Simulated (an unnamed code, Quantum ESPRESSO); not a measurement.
# Mode couplings of SrCa in the L11 ordering in a second program, part 3 of 4

Each step names its level of theory.

So far, highest frequency, solved or plainly interpolated (cm⁻¹): step 4 (phonons and couplings with ph.x: cold smearing of 0.2 eV) 137. The relaxed cell has a = 4.029, c = 19.634 Å (conventional setting).

The structure was built from a prototype and need not be the compound's stable phase.

### 5. Coupling and resistivity: cold smearing of 0.2 eV

A first run on coarse meshes.

This step: DFT PBEsol, scalar-relativistic, plane waves, PAW (unnamed code).

The input, input.yaml:

```yaml
crystal:
  lattice:
    - [5.6777322882, 2.8291007882, 2.8291007882]
    - [2.8291007882, 5.6777322882, 2.8291007882]
    - [2.8291007882, 2.8291007882, 5.6777322882]
  atoms:
    - { symbol: Ca, position: [0.0, 0.0, 0.0] }
    - { symbol: Sr, position: [0.5, 0.5, 0.5] }
kpoints:
  mp_grid: { grid: [4, 4, 4] }
hamiltonian:
  xc: pbesol
scf:
  occupations: { method: cold, width: 0.2 }
output:
  eigenvalues: true
phonons:
  method: dfpt
  qmesh: [2, 2, 2]
  temperatures: { t_max: 1000, t_step: 50 }
  qpath:
    path:
      - [[0.0, 0.0, 0.0], [0.5, 0.5, 0.5], [0.81228408, 0.18771592, 0.5]]
      - [[0.5, -0.18771592, 0.18771592], [0.5, 0.0, 0.0], [0.0, 0.0, 0.0], [0.34385796, -0.34385796, 0.0]]
      - [[0.65614204, 0.0, 0.34385796], [0.5, 0.0, 0.5], [0.0, 0.0, 0.0]]
    npoints: 10
  electrical_resistivity:
    mesh: [8, 8, 8]
    temperatures: [20.0, 50.0, 77.0, 100.0, 150.0, 200.0, 300.0, 400.0, 600.0, 800.0]
  electron_occupations: "off"
```

The run is started by

```bash
dft run input.yaml --threads 4 --pin off --max-ram 8192MiB --backend cpu --events-out ev --progress --plain --runs-dir out
```

Numbers of over 12 decimals in the logs are rounded to 6 here.

What it wrote:

```text
[...]
Crystal: 2 atoms, lattice volume = 91.988 Å³
Basis set: ecut = 420 eV, 1779 PW (Γ), exchange–correlation on 96×96×96 points (8 copies of the dense FFT grid, shifted against one another)
Bands: 14, of which v1, the nominal top of the filled ones, is band 10 counted from 1 (9 counted from 0)
Symmetry: 12 space group operations
k-points: 13 of 64
[...]
SCF iter   1: F=—  HF=-5285.943918 eV  |F-HF|=—  |Δ(HF+E_count)|=         —  Δρ=1.96e-3  dr2=3.81e-3  ethr=1.77e-3  ⟨swp⟩=7.8  Hψ=1272  notcnv=0
[...]
SCF iter  10: F=-5285.944161 eV  HF=-5285.944161 eV  |F-HF|=0.00e0  |Δ(HF+E_count)|=  1.64e-11  S|Δr|=    0.00e0  Δρ=1.81e-8  dr2=2.48e-13  ethr=1.00e-12  ⟨swp⟩=7.2  Hψ=886  notcnv=0
SCF 1 converged in 10 iterations: F = -5285.944161 eV  dr2 = 2.48e-13
[...]
iter 1 solved again at ethr=6.17e-7 eV; its pass at ethr=3.10e-3 eV (dr2=1.23e-4 eV) is discarded
SCF iter   1: F=—  HF=-5285.944124 eV  |F-HF|=—  |Δ(HF+E_count)|=         —  Δρ=8.06e-7  dr2=2.16e-9  ethr=6.17e-7  ⟨swp⟩=3.5  Hψ=1857  notcnv=0
eigensolver tolerance schedule: the retry pair's looser diagonalisation over-reported the residual by 57169.13 of it (diagonalisation noise at an unbounded share of the residual, at the tolerance the schedule requests for it); recorded, not acted on — ethr = c·dr2/N_el stays at c = 1.0e-1
[...]
SCF iter   2: F=—  HF=-5285.944161 eV  |F-HF|=—  |Δ(HF+E_count)|=   3.67e-5  S|Δr|=    0.00e0  Δρ=3.93e-7  dr2=3.32e-10  ethr=1.08e-11  ⟨swp⟩=4.0  Hψ=538  notcnv=0
[...]
SCF iter   9: F=-5285.944161 eV  HF=-5285.944161 eV  |F-HF|=9.09e-13  |Δ(HF+E_count)|=  9.09e-13  S|Δr|=    0.00e0  Δρ=8.99e-9  dr2=1.03e-13  ethr=1.00e-12  ⟨swp⟩=1.2  Hψ=419  notcnv=0
SCF 2 converged in 9 iterations: F = -5285.944161 eV  dr2 = 1.03e-13
phonons: the bands overlap, so this run is a metal and interpolates without the dipole-dipole term. If the crystal is really an insulator or semiconductor, its LO-TO splitting is missing
NSCF: frozen V_eff on 13 k-points
[...]
DFPT response loops at q = (0, 0, 0) (fractional): preconditioner auto → Kerker (q_TF=auto, 2.116 Å⁻¹) (partly filled bands, converged f_vac=0.000); β = 1.00, the filter's whole step (`scf.mixing.beta` (0.50) is not read by the response loops under this deck's `scf.mixing.preconditioner`; to damp them name `kerker` or `kerker_dos`, under which they read `scf.mixing.beta`, and type it under 1.00, their step now; both keys bind the ground state too); Broyden in place of MSR1
[...]
SCF iter   1: F=—  HF=-5285.943918 eV  |F-HF|=—  |Δ(HF+E_count)|=         —  Δρ=1.96e-3  dr2=3.81e-3  ethr=1.77e-3  ⟨swp⟩=7.8  Hψ=1272  notcnv=0
[...]
SCF iter  10: F=-5285.944161 eV  HF=-5285.944161 eV  |F-HF|=0.00e0  |Δ(HF+E_count)|=  1.64e-11  S|Δr|=    0.00e0  Δρ=1.77e-8  dr2=2.42e-13  ethr=1.00e-12  ⟨swp⟩=3.0  Hψ=392  notcnv=0
SCF 3 converged in 10 iterations: F = -5285.944161 eV  dr2 = 2.42e-13
[...]
SCF converged after 10 iterations
Stability not checked: this state was not tested for a lower state beside it, because cold or Methfessel-Paxton smearing, or corrected tetrahedra, fill the levels in a way that the test cannot read (fill_not_monotonic; see scf.lower_state_search)
Free energy (F): -5285.944161 eV
[...]
Internal energy: -5285.932124 eV  (E = F + TS)
E sigma→0 (E₀):  -5285.940149 eV
Entropy (-TS):   -0.012037 eV (-6.018 meV/atom)
Fermi energy:    5.351174 eV
[...]
--- Band table (eV; the first three rows and the last of 13) ---
  k-point 0: bands = [... 6 lower, -12.7764, -12.7764, 1.4020, 4.2216, 5.3742, 7.4558, 7.4558, 7.6550]
  k-point 1: bands = [... 6 lower, -12.8844, -12.8089, 2.3492, 4.8901, 5.5749, 6.4753, 6.7574, 7.7320]
  k-point 2: bands = [... 6 lower, -12.8651, -12.8410, 4.3826, 4.6594, 5.4296, 5.9002, 6.5890, 6.6925]
  k-point 12: bands = [... 6 lower, -12.7765, -12.7765, 2.4307, 2.4402, 6.6251, 6.6926, 7.6171, 7.6171]
--- Phonons (Γ-DFPT): 2 representative perturbations + reference (Σ response iterations 8) ---
  ASR residual: 1.167e-5 → 0.000e0 eV/Å²; symmetrization residual: 5.798e-8 eV/Å²
  ASR residual per site (eV/Å²): 6.76e-6 1.17e-5
  Γ frequencies (cm⁻¹): 0.00 0.00 0.00 63.02 63.02 140.28
--- Phonons (arbitrary-q DFPT): 4 irreducible q on the 2×2×2 mesh ---
  q = [0.0000, 0.0000, 0.0000] (star 1, of the zone-centre solve; hermiticity 1.25e-7, symmetrization 1.11e-13): -0.00 -0.00 0.00 63.02 63.02 140.28
  q = [0.0000, 0.0000, -0.5000] (star 3, 4 solved perturbations in 120 linear systems a pass and spin channel, the states on 36 of 64 k-point pairs; hermiticity 5.37e-9, symmetrization 8.21e-10): 70.17 77.28 95.20 114.92 116.25 128.80
[...]
q = [-0.5000, -0.5000, -0.5000] (star 1, 2 solved perturbations on 24 of 64 k-point pairs; hermiticity 4.80e-10, symmetrization 8.12e-10): 27.59 27.59 51.12 51.12 80.68 120.12
  sum rule: each row above includes the acoustic sum rule's correction from the zone centre's row sums; it moved no ω² by more than (0.28 cm⁻¹)²
  mesh force constants: q→R imaginary residual 2.10e-17; ASR residual 1.167e-5 → 0.000e0 eV/Å²; symmetrization residual 1.110e-15 eV/Å²
  interpolated dispersion: 73 rows × 6 modes
  density of states and harmonic sums: on the 18×18×18 q-mesh, interpolated from the force constants of a 2×2×2 supercell (no non-analytic term)
  largest difference from the sums on the solved wave vectors: F 7.83e-2 eV, S 1.11e-4 and C_V 3.23e-5 eV/K
  zero-point energy: 0.033742 eV/cell   skipped modes (ω ≤ 0): 3   left out of the sums: 8.57e-5 of the cell's modes: C_V's classical limit lies that fraction below 3 k_B per atom; for a crystal, a wire or a layer, F and S can be off by more, and a phonons.interpolated_qmesh denser along its periods is the remedy for the sampling
--- Electrical resistivity: potentials and phonons of a 2×2×2 supercell ---
  scattering by harmonic phonons alone, with no dipole-dipole term; scattering by other electrons, impurities, surfaces and spin disorder is left out, and so is spin–orbit coupling
  the resistivity is that of a variational response, whose dependence on the energy is improved iteratively
  at the Fermi level of each mesh (of a tensor a third of its trace):
           mesh   spin    states/(eV spin)  plasma energy (eV)         λ      λ_tr    ħω_log (meV)
          8×8×8                     1.4374              2.6369    0.1615    0.1805           8.141
          4×4×4                     0.7907              2.8426    0.1250    0.1210           7.951
  resistivity on the deck's mesh, µΩ·cm:
     T (K)       trace/3  mesh converged            xx            yy            zz    lowest order   relaxation time
     20.00     3.2493e-1              no     3.2493e-1     3.2493e-1     3.2493e-1       5.8446e-1         3.3495e-1
     50.00      3.0623e0              no      3.0623e0      3.0623e0      3.0623e0        3.6540e0          2.9849e0
     77.00      6.2147e0              no      6.2147e0      6.2147e0      6.2147e0        6.8919e0          6.0980e0
    100.00      8.7017e0              no      8.7017e0      8.7017e0      8.7017e0        9.4962e0          8.5685e0
    150.00      1.3371e1              no      1.3371e1      1.3371e1      1.3371e1        1.4556e1          1.3212e1
    200.00      1.7296e1              no      1.7296e1      1.7296e1      1.7296e1        1.9070e1          1.7128e1
    300.00      2.3899e1              no      2.3899e1      2.3899e1      2.3899e1        2.7297e1          2.3785e1
    400.00      2.9521e1              no      2.9521e1      2.9521e1      2.9521e1        3.4883e1          2.9535e1
    600.00      3.9205e1              no      3.9205e1      3.9205e1      3.9205e1        4.8813e1          3.9613e1
    800.00      4.7666e1              no      4.7666e1      4.7666e1      4.7666e1        6.1885e1          4.8533e1
  mean free path at 20 K (of a tensor a third of its trace): 1368 nm by what each carries, 821 by the Fermi surface alone
  Hall coefficient in a weak field at 20 K (a third of the trace): 1.145e-10 m³/C (how far it moves between the two finest meshes is not known); by each state's relaxation time: -1.299e-11 m³/C; by a constant relaxation time: -9.634e-10 m³/C
[...]
the resistivity times a path that all electrons share, by the Fermi surface of the deck's mesh alone (a third of the trace): 2.667e-15 Ω·m²
  not converged in the mesh (λ; λ_tr; the resistivity at 20 K by 59.62 %; the resistivity at 50 K by 46.45 %; the resistivity at 77 K by 44.78 %; the resistivity at 100 K by 43.63 %; the resistivity at 150 K by 38.64 %; the resistivity at 200 K by 34.00 %; the resistivity at 300 K by 26.59 %; the resistivity at 400 K by 19.68 %; the resistivity at 600 K by 18.29 %; the resistivity at 800 K by 17.91 %): between neighb [...]
  vibrations of 8 cells: unjudged by the run; compare a larger repeat
  the changes of the potential over all sites missed a rigid shift's by 0.00 % (the site terms' by 0.07 %)
  between the force constants' wavevectors the phonons are obtained by Fourier interpolation alone: phonons.electron_occupations is off
```

Wall time 58 s (4 threads of Arm Neoverse V1, shared host); peak memory 0.97 GiB.

In the SCF lines HF is the Harris–Foulkes energy and dr2 the Hartree energy of the density residual, in eV; the loop may stop once dr2 is under the threshold and the program's other checks hold. Hψ counts applications of the Hamiltonian.

This step gave:

```
zero point energy                                                              : 0.03374 eV/cell
share of imaginary modes in the plain interpolation between solved wavevectors : 0
highest frequency, solved or plainly interpolated                              : 140.3 cm⁻¹
Debye temperature (second moment)                                              : 177 K
resistivity at 300 K                                                           : 23.9 μΩ cm, mean of the axes
coupling constant λ                                                            : 0.1615
density of states at the Fermi level                                           : 1.437 states/eV a spin and cell
log mean phonon energy ħω_log                                                  : 8.141 meV
transport coupling constant λ_tr                                               : 0.1805, 0.1805, 0.1805 (xx, yy, zz)
Drude plasma energy                                                            : 2.637, 2.637, 2.637 eV (xx, yy, zz)
resistivity times mean free path                                               : 26.67, 26.67, 26.67 × 10⁻¹⁶ Ω m² (xx, yy, zz)
second-moment phonon energy ħω₂                                                : 11.05 meV, from the broadened α²F curve
coupling λ by branch                                                           : 0.0408, 0.0271, 0.0167, 0.0135, 0.0371, 0.0264 (branches by rank of frequency)
```

Solved on the 2×2×2 mesh alone; all other wavevectors are interpolated. The phonon branches at the labelled points (cm⁻¹):

| point | branch 1 | branch 2 | branch 3 | branch 4 | branch 5 | branch 6 |
| --- | --- | --- | --- | --- | --- | --- |
| Γ | 0 | 0 | 0 | 63 | 63 | 140 |
| halfway | 17 | 17 | 52 | 58 | 58 | 133 |
| T | 28 | 28 | 51 | 51 | 81 | 120 |
| halfway | 57 | 69 | 74 | 86 | 108 | 124 |
| H2 | 70 | 94 | 96 | 116 | 124 | 126 |
| jump to H0 | 70 | 94 | 96 | 116 | 124 | 126 |
| halfway | 73 | 81 | 106 | 112 | 119 | 126 |
| L | 70 | 77 | 95 | 115 | 116 | 129 |
| halfway | 45 | 47 | 79 | 82 | 103 | 133 |
| Γ | 0 | 0 | 0 | 63 | 63 | 140 |
| halfway | 43 | 59 | 88 | 92 | 109 | 132 |
| S0 | 70 | 93 | 97 | 119 | 123 | 126 |
| jump to S2 | 70 | 93 | 97 | 119 | 123 | 126 |
| halfway | 62 | 73 | 101 | 110 | 126 | 135 |
| F | 56 | 57 | 104 | 105 | 126 | 140 |
| halfway | 41 | 41 | 82 | 87 | 99 | 135 |
| Γ | 0 | 0 | 0 | 63 | 63 | 140 |

The phonon branches as a text plot (rows in cm⁻¹; labels by their first letter):

```
    137 |**                        *********        *************
    132 |  *                 *   **         **     *
    126 |   *    ************ ***             ***********
    120 |    ****   *   ****  ***             *****      *
    114 |          *  **  *****  *           *   * *      *
    108 |         *  *    *    *            * ***   ****   *
    102 |           *   ** *    * *           *  *  ******
     96 |        * *  **    ***            * *    **      * *
     91 |       *   *****      *** *        *    **        * *
     85 |      *  ** *   **      ** *     **   **  *        *
     79 |    **  *  *      ***    **      *   *              **
     73 |         **     ******     **   * *        *         **
     67 |   *   *** *****     **   * ** **   * *****         * **
     61 |**    *   *            *     **  * * *     **
     56 |  ** * * *              *                   *****    *
     50 |  * *   *                * *      * *            **
     44 |      **                 *         *              **
     38 |                          *     **                 *  *
     32 | *   **                    **     *                 *
     26 |    *                      *    **                   *
     20 |   *                        *  *                      **
     15 |  *                          * **
      9 |**                           * *                       *
      3 |*                             *
         Γ   T        H|H    L         Γ         S|S   F        Γ
```

The Eliashberg function α²F has structure finer than the step of the table below, so its rows give means over 1 meV, whole bins alone (the curve runs from 0.068 to 17.3 meV). Peaks (meV: height): α²F 15.4: 0.267; α²F tr 8.5: 0.0841, 15.4: 0.245.

Eliashberg function α²F against phonon energy; means over each step:

| phonon energy (meV) | α²F | α²F tr |
| --- | --- | --- |
| 1 | 6.9e-4 | 5.3e-4 |
| 2 | 0.00580 | 0.00469 |
| 3 | 0.0154 | 0.0152 |
| 4 | 0.0227 | 0.0268 |
| 5 | 0.0240 | 0.0324 |
| 6 | 0.0262 | 0.0371 |
| 7 | 0.0366 | 0.0486 |
| 8 | 0.0494 | 0.0685 |
| 9 | 0.0370 | 0.0506 |
| 10 | 0.0334 | 0.0401 |
| 11 | 0.0339 | 0.0380 |
| 12 | 0.0478 | 0.0521 |
| 13 | 0.0606 | 0.0604 |
| 14 | 0.0643 | 0.0601 |
| 15 | 0.149 | 0.140 |
| 16 | 0.152 | 0.144 |

The crystal's axes do not lie along x, y and z, so these columns mix them; the principal values at 300 K are 22.4, 24.6 and 24.6 μΩ cm. Resistivity, by row:

| T (K) | ρ_xx (μΩ cm) | ρ_yy | ρ_zz | ρ by Ziman's lowest order, mean | ρ by relaxation times, mean | within 2 % of the coarser mesh |
| --- | --- | --- | --- | --- | --- | --- |
| 20 | 0.3249 | 0.3249 | 0.3249 | 0.5845 | 0.335 | no |
| 50 | 3.062 | 3.062 | 3.062 | 3.654 | 2.985 | no |
| 77 | 6.215 | 6.215 | 6.215 | 6.892 | 6.098 | no |
| 100 | 8.702 | 8.702 | 8.702 | 9.496 | 8.569 | no |
| 150 | 13.37 | 13.37 | 13.37 | 14.56 | 13.21 | no |
| 200 | 17.3 | 17.3 | 17.3 | 19.07 | 17.13 | no |
| 300 | 23.9 | 23.9 | 23.9 | 27.3 | 23.78 | no |
| 400 | 29.52 | 29.52 | 29.52 | 34.88 | 29.53 | no |
| 600 | 39.21 | 39.21 | 39.21 | 48.81 | 39.61 | no |
| 800 | 47.67 | 47.67 | 47.67 | 61.89 | 48.53 | no |

(Part 3 of 4 ends here.)

[Logs are printed without paths, hosts, clocks, repeated set-up lines and the standing remarks that a program may print on its own settings, such as how far it seeks lower states.]

[Hosts, paths, dates, database ids (printed as entryN), source tags and the programs' standing remarks are cut or masked in the printed files.]

[This study's Quantum ESPRESSO runs used version 7.5.]
